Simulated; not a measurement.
# NaCl (001) on Pt(100): work function and capacitance, part 3 of 7

Wanted: Δφ, ε and EOT of NaCl (001) on Pt(100).

Plane-wave DFT, LDA, built-in PAW.

So far, work function, upper face (eV): step 2 (the bare metal) 5.93; step 3 (10 atoms, units 1) 3.26.

## 7. Field on, atoms free, 10 atoms, units 1, field 0.1 V/Å

This step: plane-wave DFT, LDA, built-in PAW.

Now the atoms may follow the field. A weak field makes forces of meV/Å to tens of meV/Å, so the force tolerance is set well below the usual one.

The input, input.yaml:

```yaml
crystal:
  lattice:
    - [3.98808225, 0.0, 0.0]
    - [0.0, 3.98808225, 0.0]
    - [0.0, 0.0, 26.2985579779]
  atoms:
    - { symbol: Pt, position: [0.0, 0.5, 0.3422240873] }
    - { symbol: Pt, position: [0.5, 0.0, 0.3422240873] }
    - { symbol: Pt, position: [0.0, 0.0, 0.4157332886] }
    - { symbol: Pt, position: [0.5, 0.5, 0.4157332886] }
    - { symbol: Pt, position: [0.0, 0.5, 0.4859273049] }
    - { symbol: Pt, position: [0.5, 0.0, 0.4859273049] }
    - { symbol: Pt, position: [0.0, 0.0, 0.561017545] }
    - { symbol: Pt, position: [0.5, 0.5, 0.5520604053] }
    - { symbol: Na, position: [0.5, 0.5, 0.6561697926] }
    - { symbol: Cl, position: [0.0, 0.0, 0.6568095013] }
kpoints:
  mp_grid: { grid: [8, 8, 1] }
hamiltonian:
  xc: lda
scf:
  occupations: { method: fermi_dirac, width: 0.1 }
  convergence: { dr2_threshold: 1.0e-10 }
efield:
  axis: 3
  dipole_correction: true
  ramp_position: 0.9741
  ramp_width: 0.0617
  amplitude: 0.1
relax:
  f_tol: 0.001
  max_steps: 60
  constraints: [{ sites: [0, 1, 2, 3] }]
output:
  write_potential: true
  write_density: true
  volumetric_format: npy
```

Command:

```
> dft run input.yaml --threads 4 --pin off --max-ram 12288MiB --backend cpu --events-out ev --progress --plain --runs-dir out
```

Numbers of over 12 decimals in the logs are rounded to 6 here.

Output:

```text
[...]
Crystal: 10 atoms, lattice volume = 418.273 Å³
Basis set: ecut = 420 eV, 8183 PW (Γ)
Bands: 96, of which v1, the nominal top of the filled ones, is band 80 counted from 1 (79 counted from 0)
Symmetry: 8 space group operations
[...]
k-points: 15 of 64
[...]
SCF iter   1: F=—  HF=-100473.472675 eV  |F-HF|=—  |Δ(HF+E_count)|=         —  Δρ=5.54e-2  dr2=1.78e1  ethr=3.10e-3  p=0.097 e·Å  D=4.21e-2 V/Å  ΔV_dip=-1.11 eV  dr2_dipole=5.14e-3  V_vac-E_F(+/−)=5.61/4.31 eV  ⟨swp⟩=7.9  Hψ=6156  notcnv=0  defer=29
[...]
SCF iter  17: F=-100469.549407 eV  HF=-100469.549407 eV  |F-HF|=3.49e-10  |Δ(HF+E_count)|=  7.28e-11  Δρ=5.86e-8  dr2=3.32e-11  ethr=1.00e-12  p=0.331 e·Å  D=1.43e-1 V/Å  ΔV_dip=-3.77 eV  dr2_dipole=4.12e-16  V_vac-E_F(+/−)=3.96/5.32 eV  ⟨swp⟩=6.2  Hψ=6418  notcnv=0
SCF 1 converged in 17 iterations: F = -100469.549407 eV  dr2 = 3.32e-11
[...]
relax step   1: F+E_penalty+E_count = -100469.54940736 eV  Δ(F+E_penalty+E_count) = +0.000e0 eV  max|allowed force component| = 4.054e-2 eV/Å  Δτ_max = 0.0000 Å  (17 SCF iters, accepted)
[...]
SCF iter  11: F=-100469.549617 eV  HF=-100469.549617 eV  |F-HF|=1.02e-10  |Δ(HF+E_count)|=  2.62e-10  Δρ=5.72e-8  dr2=3.28e-11  ethr=1.00e-12  p=0.336 e·Å  D=1.45e-1 V/Å  ΔV_dip=-3.83 eV  dr2_dipole=1.12e-12  V_vac-E_F(+/−)=3.90/5.32 eV  ⟨swp⟩=7.0  Hψ=7242  notcnv=0
SCF 2 converged in 11 iterations: F = -100469.549617 eV  dr2 = 3.28e-11
relax step   2: F+E_penalty+E_count = -100469.54961722 eV  Δ(F+E_penalty+E_count) = -2.099e-4 eV  max|allowed force component| = 2.259e-2 eV/Å  Δτ_max = 0.0092 Å  (11 SCF iters, accepted)
SCF iter   1: F=—  HF=-100469.549104 eV  |F-HF|=—  |Δ(HF+E_count)|=         —  Δρ=1.17e-4  dr2=4.27e-5  ethr=1.35e-6  p=0.336 e·Å  D=1.45e-1 V/Å  ΔV_dip=-3.83 eV  dr2_dipole=6.98e-7  V_vac-E_F(+/−)=3.90/5.32 eV  ⟨swp⟩=2.0  Hψ=2315  notcnv=0  defer=56
[...]
SCF iter   9: F=-100469.549665 eV  HF=-100469.549665 eV  |F-HF|=7.28e-11  |Δ(HF+E_count)|=  8.73e-11  Δρ=5.26e-8  dr2=1.60e-11  ethr=1.00e-12  p=0.336 e·Å  D=1.45e-1 V/Å  ΔV_dip=-3.83 eV  dr2_dipole=2.11e-13  V_vac-E_F(+/−)=3.90/5.32 eV  ⟨swp⟩=7.1  Hψ=7365  notcnv=0
SCF 3 converged in 9 iterations: F = -100469.549665 eV  dr2 = 1.60e-11
relax step   3: F+E_penalty+E_count = -100469.54966542 eV  Δ(F+E_penalty+E_count) = -4.821e-5 eV  max|allowed force component| = 5.433e-3 eV/Å  Δτ_max = 0.0024 Å  (9 SCF iters, accepted)
[...]
relax step   4: F+E_penalty+E_count = -100469.54967303 eV  Δ(F+E_penalty+E_count) = -7.604e-6 eV  max|allowed force component| = 1.615e-3 eV/Å  Δτ_max = 0.0024 Å  (9 SCF iters, accepted)
SCF iter   1: F=—  HF=-100469.549115 eV  |F-HF|=—  |Δ(HF+E_count)|=         —  Δρ=1.38e-5  dr2=1.08e-6  ethr=1.60e-8  p=0.337 e·Å  D=1.46e-1 V/Å  ΔV_dip=-3.83 eV  dr2_dipole=9.74e-8  V_vac-E_F(+/−)=3.89/5.32 eV  ⟨swp⟩=2.0  Hψ=2433  notcnv=0  defer=56
[...]
SCF iter   7: F=-100469.549674 eV  HF=-100469.549674 eV  |F-HF|=1.31e-10  |Δ(HF+E_count)|=  5.24e-10  Δρ=7.27e-8  dr2=4.50e-11  ethr=1.00e-12  p=0.337 e·Å  D=1.46e-1 V/Å  ΔV_dip=-3.83 eV  dr2_dipole=1.12e-13  V_vac-E_F(+/−)=3.89/5.32 eV  ⟨swp⟩=7.2  Hψ=7547  notcnv=0
SCF 5 converged in 7 iterations: F = -100469.549674 eV  dr2 = 4.50e-11
relax step   5: F+E_penalty+E_count = -100469.54967378 eV  Δ(F+E_penalty+E_count) = -7.557e-7 eV  max|allowed force component| = 2.821e-4 eV/Å  Δτ_max = 0.0007 Å  (7 SCF iters, accepted)
[...]
SCF converged after 7 iterations
Free energy (F): -100469.549674 eV
[...]
Internal energy: -100469.129384 eV  (E = F + TS)
E sigma→0 (E₀):  -100469.339529 eV
Entropy (-TS):   -0.420289 eV (-42.029 meV/atom)
Fermi energy:    4.234191 eV
Dipole field:    D = 0.145611 V/Å  (p = 0.336584 e·Å, saw-weighted, corrected)
Work function:   not extracted (applied field tilts the vacuum); planar V_es + V_field profile in the machine report
[...]
--- Forces (eV/Å), atoms counted from 1 ---
  atom   1  Pt    -0.00000000     0.00000000     0.85111343
  atom   2  Pt     0.00000000     0.00000000     0.85111343
  atom   3  Pt    -0.00000000     0.00000000    -0.90360740
  atom   4  Pt     0.00000000     0.00000000    -0.79843842
  atom   5  Pt     0.00000000     0.00000000     0.00010520
  atom   6  Pt     0.00000000     0.00000000     0.00010520
  atom   7  Pt     0.00000000     0.00000000    -0.00028211
  atom   8  Pt     0.00000000     0.00000000     0.00007093
  atom   9  Na     0.00000000     0.00000000    -0.00008695
  atom  10  Cl     0.00000000     0.00000000     0.00003362
  max |Σ_I F_I| component: 1.27e-4 eV/Å
--- Band table (eV; the first three rows and the last of 15) ---
  k-point 0: bands = [... 76 lower, 4.3261, 4.3584, 4.4096, 4.4096, 4.4629, 4.8033, 5.0696, 5.1342, ... 12 higher]
  k-point 1: bands = [... 76 lower, 3.9501, 4.1576, 4.2168, 4.3482, 4.3730, 4.5865, 4.8432, 5.4597, ... 12 higher]
  k-point 2: bands = [... 76 lower, 3.6985, 3.7257, 3.9517, 4.0161, 4.3865, 4.5198, 4.6120, 4.7263, ... 12 higher]
  k-point 14: bands = [... 76 lower, 4.1753, 4.1753, 4.2288, 4.3604, 4.8682, 5.2059, 5.2059, 5.4445, ... 12 higher]
--- Relaxed structure (5 steps of the walk, 5 accepted, 0 SCFs on fresh bases) ---
  F+E_penalty+E_count = -100469.54967378 eV   max|allowed force component| = 2.821e-4 eV/Å
  atoms:
    - { symbol: Pt, position: [0.0, 0.5, 0.3422240873] }
    - { symbol: Pt, position: [0.5, 0.0, 0.3422240873] }
    - { symbol: Pt, position: [0.0, 0.0, 0.4157332886] }
    - { symbol: Pt, position: [0.5, 0.5, 0.4157332886] }
    - { symbol: Pt, position: [0, 0.5, 0.485933] }
    - { symbol: Pt, position: [0.5, 0.0, 0.485933] }
    - { symbol: Pt, position: [0, 0.0, 0.561069] }
    - { symbol: Pt, position: [0.5, 0.5, 0.552080] }
    - { symbol: Na, position: [0.5, 0.5, 0.656369] }
    - { symbol: Cl, position: [0, 0.0, 0.656460] }
```

The job ended after 86 s (4 threads of Arm Neoverse V1, shared host; peak memory 1.2 GiB; 5.7 min of CPU time).

Step by step:

```csv
step,energy less that of the first step (eV),largest force component (eV/Å)
1,0.0000,0.0405
2,-0.0002,0.0226
3,-0.0003,0.0054
4,-0.0003,0.0016
5,-0.0003,0.0003
```

Forces are held to the 8 operations that the run works with; a distortion that breaks them can't arise in this run.

Final coordinates:

```
Pt Na Cl
1.0
     3.98808    0.00000    0.00000
     0.00000    3.98808    0.00000
     0.00000    0.00000   26.29856
Pt Na Cl
8 1 1
Direct
  0.00000 0.50000 0.34222
  0.50000 0.00000 0.34222
  0.00000 0.00000 0.41573
  0.50000 0.50000 0.41573
  0.00000 0.50000 0.48593
  0.50000 0.00000 0.48593
  0.00000 0.00000 0.56107
  0.50000 0.50000 0.55208
  0.50000 0.50000 0.65637
  0.00000 0.00000 0.65646
```

This step gave:

- energy at zero smearing: -100469.3395 eV
- dipole along the normal: 0.3366 e·Å

The relaxation took 5 steps and lowered the energy by 2.7e-4 eV; the largest force on the free atoms ends at 2.8e-4 eV/Å.

The dipole is 0.337 e·Å.

## 8. Relaxing in the field, 10 atoms, units 1, field -0.1 V/Å

The opposite sign, again from the field-free geometry; the difference of the two cancels what relaxes without a field.

Edit input.yaml of step 7 so:

```diff
@@ -28,3 +28,3 @@
   ramp_width: 0.0617
-  amplitude: 0.1
+  amplitude: -0.1
 relax:
```

Output:

```text
[...]
Crystal: 10 atoms, lattice volume = 418.273 Å³
Basis set: ecut = 420 eV, 8183 PW (Γ)
Bands: 96, of which v1, the nominal top of the filled ones, is band 80 counted from 1 (79 counted from 0)
Symmetry: 8 space group operations
[...]
k-points: 15 of 64
[...]
SCF iter   1: F=—  HF=-100473.403624 eV  |F-HF|=—  |Δ(HF+E_count)|=         —  Δρ=5.51e-2  dr2=1.74e1  ethr=3.10e-3  p=-0.097 e·Å  D=-4.19e-2 V/Å  ΔV_dip=1.10 eV  dr2_dipole=3.70e-3  V_vac-E_F(+/−)=4.29/5.60 eV  ⟨swp⟩=8.0  Hψ=6162  notcnv=0  defer=20
[...]
SCF iter  16: F=-100469.501796 eV  HF=-100469.501796 eV  |F-HF|=1.75e-10  |Δ(HF+E_count)|=  1.16e-10  Δρ=1.05e-7  dr2=9.67e-11  ethr=1.00e-12  p=0.145 e·Å  D=6.26e-2 V/Å  ΔV_dip=-1.65 eV  dr2_dipole=5.76e-14  V_vac-E_F(+/−)=2.51/6.58 eV  ⟨swp⟩=6.2  Hψ=7741  notcnv=0
SCF 1 converged in 16 iterations: F = -100469.501796 eV  dr2 = 9.67e-11
[...]
relax step   1: F+E_penalty+E_count = -100469.50179614 eV  Δ(F+E_penalty+E_count) = +0.000e0 eV  max|allowed force component| = 4.296e-2 eV/Å  Δτ_max = 0.0000 Å  (16 SCF iters, accepted)
[...]
SCF iter  10: F=-100469.502013 eV  HF=-100469.502013 eV  |F-HF|=4.80e-10  |Δ(HF+E_count)|=  1.31e-10  Δρ=9.94e-8  dr2=8.59e-11  ethr=1.00e-12  p=0.139 e·Å  D=6.03e-2 V/Å  ΔV_dip=-1.59 eV  dr2_dipole=4.72e-12  V_vac-E_F(+/−)=2.57/6.58 eV  ⟨swp⟩=7.9  Hψ=7973  notcnv=0
SCF 2 converged in 10 iterations: F = -100469.502013 eV  dr2 = 8.59e-11
relax step   2: F+E_penalty+E_count = -100469.50201289 eV  Δ(F+E_penalty+E_count) = -2.167e-4 eV  max|allowed force component| = 2.976e-2 eV/Å  Δτ_max = 0.0097 Å  (10 SCF iters, accepted)
SCF iter   1: F=—  HF=-100469.501544 eV  |F-HF|=—  |Δ(HF+E_count)|=         —  Δρ=1.36e-4  dr2=1.29e-4  ethr=1.95e-6  p=0.139 e·Å  D=6.03e-2 V/Å  ΔV_dip=-1.59 eV  dr2_dipole=2.48e-5  V_vac-E_F(+/−)=2.57/6.58 eV  ⟨swp⟩=2.0  Hψ=2268  notcnv=0  defer=51
[...]
SCF iter   9: F=-100469.502081 eV  HF=-100469.502081 eV  |F-HF|=1.02e-10  |Δ(HF+E_count)|=  1.02e-10  Δρ=4.81e-8  dr2=2.68e-11  ethr=1.00e-12  p=0.140 e·Å  D=6.04e-2 V/Å  ΔV_dip=-1.59 eV  dr2_dipole=1.12e-12  V_vac-E_F(+/−)=2.57/6.58 eV  ⟨swp⟩=7.0  Hψ=7421  notcnv=0
SCF 3 converged in 9 iterations: F = -100469.502081 eV  dr2 = 2.68e-11
relax step   3: F+E_penalty+E_count = -100469.50208089 eV  Δ(F+E_penalty+E_count) = -6.800e-5 eV  max|allowed force component| = 9.672e-3 eV/Å  Δτ_max = 0.0030 Å  (9 SCF iters, accepted)
[...]
relax step   4: F+E_penalty+E_count = -100469.50209652 eV  Δ(F+E_penalty+E_count) = -1.563e-5 eV  max|allowed force component| = 2.509e-3 eV/Å  Δτ_max = 0.0026 Å  (9 SCF iters, accepted)
SCF iter   1: F=—  HF=-100469.501515 eV  |F-HF|=—  |Δ(HF+E_count)|=         —  Δρ=1.31e-5  dr2=3.65e-6  ethr=1.01e-8  p=0.139 e·Å  D=6.02e-2 V/Å  ΔV_dip=-1.58 eV  dr2_dipole=1.38e-6  V_vac-E_F(+/−)=2.58/6.58 eV  ⟨swp⟩=2.0  Hψ=2500  notcnv=0  defer=52
[...]
SCF iter   7: F=-100469.502097 eV  HF=-100469.502097 eV  |F-HF|=2.04e-10  |Δ(HF+E_count)|=  3.06e-10  Δρ=7.54e-8  dr2=5.27e-11  ethr=1.00e-12  p=0.139 e·Å  D=6.01e-2 V/Å  ΔV_dip=-1.58 eV  dr2_dipole=2.96e-12  V_vac-E_F(+/−)=2.58/6.58 eV  ⟨swp⟩=6.9  Hψ=8322  notcnv=0
SCF 5 converged in 7 iterations: F = -100469.502097 eV  dr2 = 5.27e-11
relax step   5: F+E_penalty+E_count = -100469.50209713 eV  Δ(F+E_penalty+E_count) = -6.100e-7 eV  max|allowed force component| = 4.253e-4 eV/Å  Δτ_max = 0.0006 Å  (7 SCF iters, accepted)
[...]
SCF converged after 7 iterations
Free energy (F): -100469.502097 eV
[...]
Internal energy: -100469.080831 eV  (E = F + TS)
E sigma→0 (E₀):  -100469.291464 eV
Entropy (-TS):   -0.421266 eV (-42.127 meV/atom)
Fermi energy:    4.252373 eV
Dipole field:    D = 0.060114 V/Å  (p = 0.138956 e·Å, saw-weighted, corrected)
Work function:   not extracted (applied field tilts the vacuum); planar V_es + V_field profile in the machine report
[...]
--- Forces (eV/Å), atoms counted from 1 ---
  atom   1  Pt    -0.00000000     0.00000000     0.85384205
  atom   2  Pt     0.00000000     0.00000000     0.85384205
  atom   3  Pt    -0.00000000     0.00000000    -0.89975253
  atom   4  Pt    -0.00000000     0.00000000    -0.80774128
  atom   5  Pt     0.00000000     0.00000000    -0.00026071
  atom   6  Pt     0.00000000     0.00000000    -0.00026071
  atom   7  Pt    -0.00000000     0.00000000     0.00042534
  atom   8  Pt     0.00000000     0.00000000    -0.00026470
  atom   9  Na     0.00000000     0.00000000     0.00023121
  atom  10  Cl    -0.00000000     0.00000000    -0.00002368
  max |Σ_I F_I| component: 3.70e-5 eV/Å
--- Band table (eV; the first three rows and the last of 15) ---
  k-point 0: bands = [... 76 lower, 4.3452, 4.3754, 4.4295, 4.4295, 4.4800, 4.8261, 5.0678, 5.1531, ... 12 higher]
  k-point 1: bands = [... 76 lower, 3.9695, 4.1795, 4.2342, 4.3657, 4.3933, 4.6070, 4.8625, 5.4475, ... 12 higher]
  k-point 2: bands = [... 76 lower, 3.7172, 3.7436, 3.9688, 4.0354, 4.4061, 4.5381, 4.6315, 4.7285, ... 12 higher]
  k-point 14: bands = [... 76 lower, 4.1971, 4.1971, 4.2482, 4.3794, 4.8928, 5.2226, 5.2226, 5.4651, ... 12 higher]
--- Relaxed structure (5 steps of the walk, 5 accepted, 0 SCFs on fresh bases) ---
  F+E_penalty+E_count = -100469.50209713 eV   max|allowed force component| = 4.253e-4 eV/Å
  atoms:
    - { symbol: Pt, position: [0.0, 0.5, 0.3422240873] }
    - { symbol: Pt, position: [0.5, 0.0, 0.3422240873] }
    - { symbol: Pt, position: [0.0, 0.0, 0.4157332886] }
    - { symbol: Pt, position: [0.5, 0.5, 0.4157332886] }
    - { symbol: Pt, position: [0, 0.5, 0.485918] }
    - { symbol: Pt, position: [0.5, 0.0, 0.485918] }
    - { symbol: Pt, position: [0, 0.0, 0.560994] }
    - { symbol: Pt, position: [0.5, 0.5, 0.552047] }
    - { symbol: Na, position: [0.5, 0.5, 0.655979] }
    - { symbol: Cl, position: [0, 0.0, 0.657223] }
```

It took 83 s on 4 threads; peak memory 1.2 GiB.

Step by step:

```csv
step,energy less that of the first step (eV),largest force component (eV/Å)
1,0.0000,0.0430
2,-0.0002,0.0298
3,-0.0003,0.0097
4,-0.0003,0.0025
5,-0.0003,0.0004
```

The run keeps the 8 symmetry operations that it works with, so distortions that break them were not tested.

The atoms that moved most (Å):

```csv
atom,dx,dy,dz,length
Cl10,0.000,0.000,0.011,0.011
Na9,0.000,0.000,-0.005,0.005
```

Numbers from this step:

| Quantity | Value |
| --- | --- |
| energy at zero smearing | -100469.2915 eV |
| dipole along the normal | 0.1390 e·Å |

The relaxation took 5 steps and lowered the energy by 3.0e-4 eV; the largest force on the free atoms ends at 4.2e-4 eV/Å.

The dipole is 0.139 e·Å.

[end of part 3 of 7]

[Logs are printed without paths, hosts, clocks, repeated set-up lines and the standing remarks that a program may print on its own settings, such as how far it seeks lower states.]

[Hosts, paths, dates, database ids (printed as entryN), source tags and the programs' standing remarks are cut or masked in the printed files.]

[Maps of the electrostatic potential energy from the program leave out the sawtooth potential of an applied field or a dipole correction, so their vacuum need not be flat; planar profiles and work functions include it.]
